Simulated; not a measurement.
# Photoemission of a SiC sheet with a substitutional Ni in every 18 sites, part 6 of 6

Aim: core-level components, unfolded bands and work function of a SiC sheet with a substitutional Ni in every 18 sites.

DFT, PBEsol, plane-wave PAW, default files, scalar-relativistic (the session's first sound run).

So far, work function, upper face (eV): step 3 (relaxing the atoms) 4.04; step 4 (bands, DOS and potential) 4.07. Also gap on the path (eV): step 2 (the plain sheet) 2.51.

## (6) With LDA

This step: DFT, LDA, plane-wave PAW, default files, scalar-relativistic.

The run is repeated with LDA on the same cell, to see how much the levels hang on the functional.

input.yaml

```yaml
crystal:
  lattice:
    - [9.285, 0.0, 0.0]
    - [-4.6425, 8.0410458741, 0.0]
    - [0.0, 0.0, 14.6284496723]
  atoms:
    - { symbol: Ni, position: [0.5526341882, 0.7724126896, 0.5712479141], spin: 1.0 }
    - { symbol: Si, position: [0.7763551909, 0.2197349402, 0.4796569202] }
    - { symbol: C, position: [0.889406557, 0.110393392, 0.4808587936] }
    - { symbol: C, position: [0.556294301, 0.4463485725, 0.4715442963] }
    - { symbol: Si, position: [0.1099134885, 0.5560829922, 0.4731080698] }
    - { symbol: C, position: [0.8914790096, 0.7779254067, 0.4719336343] }
    - { symbol: Si, position: [0.1118420889, 0.8908316786, 0.4676651958] }
    - { symbol: C, position: [0.219344926, 0.7779764829, 0.4719854283] }
    - { symbol: Si, position: [0.7900512822, 0.8902335878, 0.5051846402], spin: 0.3 }
    - { symbol: Si, position: [0.7791080519, 0.5560279515, 0.4730196036] }
    - { symbol: Si, position: [0.4331650289, 0.8903267427, 0.5051015256], spin: 0.3 }
    - { symbol: Si, position: [0.4468879492, 0.5607672044, 0.4778374534], spin: 0.3 }
    - { symbol: C, position: [0.2230157812, 0.11311277, 0.4702108842] }
    - { symbol: Si, position: [0.4447932104, 0.2232641251, 0.4720837924] }
    - { symbol: C, position: [0.2230145486, 0.4463799763, 0.4717461178] }
    - { symbol: C, position: [0.5539470554, 0.1104374868, 0.4807063377] }
    - { symbol: C, position: [0.8876106804, 0.4422419132, 0.4713553223] }
    - { symbol: Si, position: [0.1114077107, 0.2232891485, 0.4722160425] }
magnetization:
  spin_polarized: true
kpoints:
  mp_grid: { grid: [6, 6, 1] }
scf:
  occupations: { method: fermi_dirac, width: 0.03 }
  n_extra_bands: 21
hamiltonian:
  xc: lda
  pseudopotentials: { kind: paw }
output:
  forces: true
  write_potential: true
  volumetric_format: []
  eigenstates:
    kpoints:
      - [0.0, 0.0, 0.0]
      - [-0.0625, -0.0625, 0.0]
      - [-0.125, -0.125, 0.0]
      - [-0.1875, -0.1875, 0.0]
      - [-0.25, -0.25, 0.0]
      - [-0.3125, -0.3125, 0.0]
      # [... 29 more points ...]
      - [0.125, -0.25, 0.0]
      - [0.0625, -0.125, 0.0]
    e_range: [-10.0, 5.0]
    unfold: { supercell_matrix: [[3, 0, 0], [0, 3, 0], [0, 0, 1]] }
efield:
  axis: 3
  dipole_correction: true
```

Command:

```bash
$ dft run input.yaml --threads 4 --pin off --max-ram 14336MiB --backend cpu --events-out ev --progress --plain --runs-dir out
```

Numbers of over 12 decimals in the logs are rounded to 6 here.

What it wrote:

```text
[...]
Crystal: 18 atoms, lattice volume = 1092.176 Å³
Basis set: ecut = 420 eV, 21361 PW (Γ)
Bands: 64, of which v1, the nominal top of the filled ones, is band 43 counted from 1 (42 counted from 0)
Symmetry: 1 space group operations
k-points: 20 of 36 (time reversal used)
[...]
Starting moments: Σ|m| = 1.9 μB on 4 of 18 sites
[...]
SCF iter   1: F=—  HF=-13203.140356 eV  |F-HF|=—  |Δ(HF+E_count)|=         —  Δρ=3.60e-2 (↑3.59e-2 ↓3.60e-2)  dr2=8.28e1  dr2_m=1.33e-1  M=1.764 μB ∫|m|=1.795 μB  β_m=1.00  ethr=3.10e-3  p=-0.000 e·Å  D=-1.08e-8 V/Å  ΔV_dip=0.00 eV  dr2_dipole=1.33e-1  V_vac-E_F(+/−)=6.62/6.62 eV  ⟨swp⟩=7.2  Hψ=13342  notcnv=0  defer=309
[...]
SCF iter  16: F=-13185.094720 eV  HF=-13185.094720 eV  |F-HF|=1.69e-10  |Δ(HF+E_count)|=   1.14e-6  Δρ=2.83e-7 (↑2.11e-7 ↓2.83e-7)  dr2=2.34e-9  dr2_m=4.43e-11  M=1.573 μB ∫|m|=1.600 μB  ethr=1.30e-11  p=0.071 e·Å  D=1.17e-2 V/Å  ΔV_dip=-0.17 eV  dr2_dipole=5.02e-13  V_vac-E_F(+/−)=4.27/4.44 eV  ⟨swp⟩=12.6  Hψ=18241  notcnv=0
SCF 1 converged in 16 iterations: F = -13185.094720 eV  dr2 = 2.34e-9
[...]
SCF converged after 16 iterations
Magnetization: 1.5730 μB (43.7865 up, 42.2135 down)
Absolute magnetization: 1.6018 μB (∫|ρ↑−ρ↓|, with the PAW one-centre terms)
[...]
Per-site moments (μB) at R_I (Å): [(0.374280, 0.882653), (0.00357977, 0.737732), (0.019971, 0.737732), (0.015258, 0.739141), (0.00403952, 0.736060), (0.029388, 0.731457), (0.00459075, 0.731449), (0.029389, 0.731449), (0.027091, 0.737088), (0.00405003, 0.736068), (0.027132, 0.737135), (0.037059, 0.743445), (0.0045376, 0.735713), (0.00450012, 0.735713), (0.015186, 0.739100), (0.019987, 0.737776), (0.00247316, 0.737454), (0.00449089, 0.735748)]
Free energy (F): -13185.094720 eV
[...]
Internal energy: -13185.079336 eV  (E = F + TS)
E sigma→0 (E₀):  -13185.087028 eV
Entropy (-TS):   -0.015385 eV (-0.855 meV/atom)
Fermi energy:    -1.701136 eV
Dipole field:    D = 0.011722 V/Å  (p = 0.070749 e·Å, saw-weighted, corrected)
Work function:   Φ+ = 4.2713 eV   Φ− = 4.4428 eV
[...]
--- Forces (eV/Å), atoms counted from 1 ---
  atom   1  Ni    -0.00056711     0.03149264    -0.45629520
  atom   2  Si    -0.00198008    -0.01177055    -0.01380352
  atom   3  C      0.01637246     0.02287571     0.04021869
  atom   4  C      0.01854647    -0.00415076     0.02768468
  atom   5  Si     0.00396469    -0.02878240    -0.01767578
  atom   6  C      0.03116544    -0.00052517     0.08703808
  atom   7  Si     0.00138342     0.03488167     0.00726153
  atom   8  C     -0.02818045    -0.00112711     0.08591691
  atom   9  Si    -0.01359229     0.00603565    -0.00959870
  atom  10  Si    -0.00909453    -0.02783830    -0.01868209
  atom  11  Si     0.01231494     0.00316771    -0.00879622
  atom  12  Si    -0.00200633    -0.06695053     0.13747926
  atom  13  C     -0.00244840    -0.00702147     0.01383547
  atom  14  Si    -0.00673072     0.00952720     0.01160973
  atom  15  C     -0.01412480    -0.00360879     0.02458909
  atom  16  C     -0.01346460     0.02150817     0.04169895
  atom  17  C      0.00186273     0.01672731     0.03668019
  atom  18  Si     0.00658289     0.00557463     0.01153371
  max |Σ_I F_I| component: 6.95e-4 eV/Å
--- Band table (eV; the first three rows and the last of 40) ---
  k-point 0 ↑: bands = [... 39 lower, -4.0164, -3.2985, -2.6153, -1.7147, -1.6054, -0.9828, -0.1459, 0.0400, ... 17 higher]
  k-point 1 ↑: bands = [... 39 lower, -3.9602, -3.2966, -2.7315, -1.8187, -1.6517, -1.0833, -0.1090, 0.0995, ... 17 higher]
  k-point 2 ↑: bands = [... 39 lower, -3.6248, -3.3345, -3.0268, -1.9973, -1.7378, -1.3046, -0.0688, 0.1549, ... 17 higher]
  k-point 19 ↓: bands = [... 39 lower, -3.4546, -3.2539, -3.2281, -1.7590, -1.4474, -1.0159, 0.0459, 0.3206, ... 17 higher]
```

It took 8.1 min on 4 threads of Arm Neoverse V1, shared host; peak memory 4.1 GiB; 32 min of CPU time.

This step gave:

```yaml
free_energy: -13185.0947 eV
energy_at_zero_smearing: -13185.0870 eV
smearing_term_ts: 0.01538 eV
fermi_energy: -1.701 eV
magnetization: 1.573 μB
absolute_magnetization: 1.602 μB
work_function_upper_face: 4.271 eV
work_function_lower_face: 4.443 eV
```

A(k,E), total, spin up over k along the path and E. Zero: Fermi level.

Values in eV⁻¹, 12 rows by 16 columns, each cell a mean:
```
0.19 0.17 0.44 0.84 0.65 0.45 0.54 0.50 0.46 0.76 1.01 0.69 0.60 0.47 0.16 0.19
0.27 0.55 0.39 0.15 0.27 0.65 0.67 0.70 0.56 0.29 0.37 0.67 0.40 0.32 0.31 0.26
0.49 0.17 0.07 0.07 0.11 0.16 0.26 0.23 0.13 0.09 0.12 0.16 0.46 0.41 0.38 0.49
0.32 0.26 0.20 0.21 0.25 0.30 0.28 0.29 0.27 0.22 0.19 0.26 0.34 0.35 0.38 0.35
0.51 0.39 0.08 0.06 0.07 0.08 0.08 0.08 0.08 0.07 0.09 0.18 0.42 0.49 0.54 0.51
0.31 0.53 0.81 0.39 0.42 0.78 1.15 1.03 0.66 0.47 0.53 0.77 0.53 0.46 0.35 0.31
0.27 0.26 0.41 1.11 1.23 0.87 0.51 0.64 0.97 1.26 1.24 0.85 0.75 0.42 0.27 0.27
0.07 0.10 0.53 0.66 0.85 0.79 0.75 0.74 0.88 0.44 0.19 0.16 0.23 0.53 0.15 0.08
0.41 0.68 0.48 0.38 0.13 0.09 0.08 0.08 0.07 0.42 0.23 0.09 0.05 0.09 0.61 0.42
0.43 0.32 0.45 0.16 0.04 0.03 0.03 0.04 0.04 0.08 0.43 0.14 0.05 0.05 0.09 0.40
0.77 0.49 0.16 0.07 0.05 0.04 0.04 0.03 0.04 0.05 0.10 0.52 0.38 0.50 0.66 0.79
0.11 0.14 0.05 0.04 0.02 0.03 0.02 0.03 0.03 0.03 0.04 0.19 0.45 0.36 0.21 0.11
```
Columns: k along the path (Å⁻¹) from 0 to 3.20; rows upwards: E (eV) from -9.7 to 4.04.

Peaks of A(k,E) at the labelled points: for each region the eleven nearest the zero at most, each over 6 % of that point's highest, less those above the energy where the solved bands run out; weight and spread sum the levels within three half widths or 0.3 eV, so near peaks share levels. Peaks of the spectral function:

| point | weight on | E (eV) | A (1/eV) | weight near the peak | rms spread of levels (eV) |
| --- | --- | --- | --- | --- | --- |
| K | total | -2.34 | 1.074 | 0.59 | 0.191 |
| K | total | -2.08 | 0.927 | 0.426 | 0.129 |
| K | total | -1.58 | 1.14 | 0.455 | 0.083 |
| K | total | -1.44 | 1.23 | 0.455 | 0.083 |
| K | total | -0.9 | 3.408 | 0.916 | 0.023 |
| K | total | 0 | 1.068 | 0.327 | 0.054 |
| K | total | 0.42 | 1.264 | 0.485 | 0.144 |
| K | total | 0.72 | 0.963 | 0.496 | 0.179 |
| K | total | 0.9 | 0.938 | 0.352 | 0.091 |
| K | total | 1.74 | 3.295 | 1.301 | 0.096 |
| K | total | 2.28 | 0.634 | 0.138 | 0.025 |
| Γ | total | -2.36 | 6.412 | 2.862 | 0.143 |
| Γ | total | -2.08 | 2.329 | 1.946 | 0.115 |
| Γ | total | -1.6 | 0.462 | 0.12 | 0.083 |
| Γ | total | -1.44 | 0.402 | 0.12 | 0.083 |
| Γ | total | 0 | 0.908 | 0.285 | 0.054 |
| Γ | total | 0.42 | 1.087 | 0.395 | 0.141 |
| Γ | total | 0.72 | 0.712 | 0.355 | 0.181 |
| Γ | total | 0.9 | 0.647 | 0.242 | 0.091 |
| Γ | total | 1.56 | 1.091 | 0.448 | 0.088 |
| Γ | total | 1.7 | 1.208 | 0.448 | 0.088 |
| Γ | total | 2.3 | 4.533 | 1.223 | 0.025 |
| M | total | -2.26 | 1.293 | 0.595 | 0.16 |
| M | total | -1.58 | 4.577 | 1.51 | 0.079 |
| M | total | -0.42 | 0.849 | 0.329 | 0.125 |
| M | total | -0.14 | 1.026 | 0.513 | 0.154 |
| M | total | -0.08 | 1.074 | 0.339 | 0.056 |
| M | total | 0.26 | 0.801 | 0.272 | 0.12 |
| M | total | 0.5 | 0.657 | 0.379 | 0.179 |
| M | total | 0.68 | 0.595 | 0.221 | 0.093 |
| M | total | 1.72 | 3.935 | 1.37 | 0.059 |
| M | total | 2.26 | 0.65 | 0.258 | 0.139 |
| M | total | 2.34 | 0.631 | 0.211 | 0.113 |

From the Fermi level. Planar mean, electrostatic potential against z:

```csv
z (Å),"planar mean, electrostatic potential (eV)"
0.00,4.32
0.44,4.38
0.73,4.41
1.17,4.44
1.61,4.44
1.90,4.44
2.34,4.44
2.78,4.44
3.07,4.44
3.51,4.44
3.95,4.43
4.24,4.42
4.68,4.36
5.12,4.15
5.41,3.74
5.85,1.95
6.29,-4.27
6.58,-12.8
7.02,-19.5
7.46,-10.4
7.90,-2.17
8.19,0.214
8.63,2.02
9.07,3.45
9.36,3.94
9.80,4.16
10.24,4.24
10.53,4.25
10.97,4.27
11.41,4.27
11.70,4.27
12.14,4.27
12.58,4.27
12.87,4.27
13.31,4.27
13.75,4.27
14.04,4.27
14.48,4.31
```

Levels are drawn here with a half width of 0.08 eV, so heights of A(k,E) don't compare between steps with other widths.

The two runs compared:

| quantity | this run | base run | difference |
| --- | --- | --- | --- |
| work function, upper face (eV) | 4.2713 | 4.067 | 0.204 |
| work function, lower face (eV) | 4.4427 | 4.2483 | 0.194 |

One result that differs is the work function, upper face, 4.27 eV against 4.07 eV.

The cell carries a net spin moment of 1.57 μB and an absolute one of 1.60 μB.

## (7) Results

```
work function                                                                : 4.07 eV (other face 4.25 eV)
Ni 3d centre of the filled part above −10 eV, from the plotted curve, centre : -2.67 eV
C core shifts among the listed atoms, from the last listed one               : -0.38 to +0.00 eV
Si core shifts among the listed atoms, from the last listed one              : -0.78 to +0.00 eV
```

**Reading.** The Fermi level of a SiC sheet with a substitutional Ni in every 18 sites lies 4.07 eV (other face 4.25 eV) below the vacuum. Core shifts: C -0.38 to +0.00 eV; Si -0.78 to +0.00 eV. Among the sites run, the most bound C 1s level is that of C13 (far), bonded to 3 Si; the least bound, 0.38 eV shallower, that of C8 (next shell), bonded to 3 Si. Among the sites run, the most bound Si 2p level is that of Si18 (far), bonded to 3 C; the least bound, 0.78 eV shallower, that of Si11 (centre), bonded to 2 C and 1 Ni. That is the order that electronegative neighbours give as a rule, though screening of the hole enters too. At 21.2 eV the valence spectrum has its highest listed peaks within 10.8 eV at 1.6 eV (C 2p), 2.4 eV (C 2p), 3.0 eV (C 2p), 3.7 eV (C 2p) and 5.9 eV (C 2p). At 1486.7 eV the valence spectrum has its highest listed peaks within 13 eV at 2.4 eV (Ni 3d), 8.1 eV (Si 3s), 11.7 eV (C 2s) and 12.7 eV (mixed, C 2s leading). The shell named is the one with most of the intensity, cross sections included, not always the one with most states there. In the main run, from 1486.7 eV towards hard X-rays the Si 3s share grows by 33 points, as its cross section falls more slowly with photon energy than those of the shells it gains on. With LDA, the work function moves from 4.07 to 4.27 eV. The state is magnetic, reached from one typed start; no other magnetic start was tried.

[Logs are printed without paths, hosts, clocks, repeated set-up lines and the standing remarks that a program may print on its own settings, such as how far it seeks lower states.]

[Hosts, paths, dates, database ids (printed as entryN), source tags and the programs' standing remarks are cut or masked in the printed files.]

[Maps of the electrostatic potential energy from the program leave out the sawtooth potential of an applied field or a dipole correction, so their vacuum need not be flat; work functions include it.]
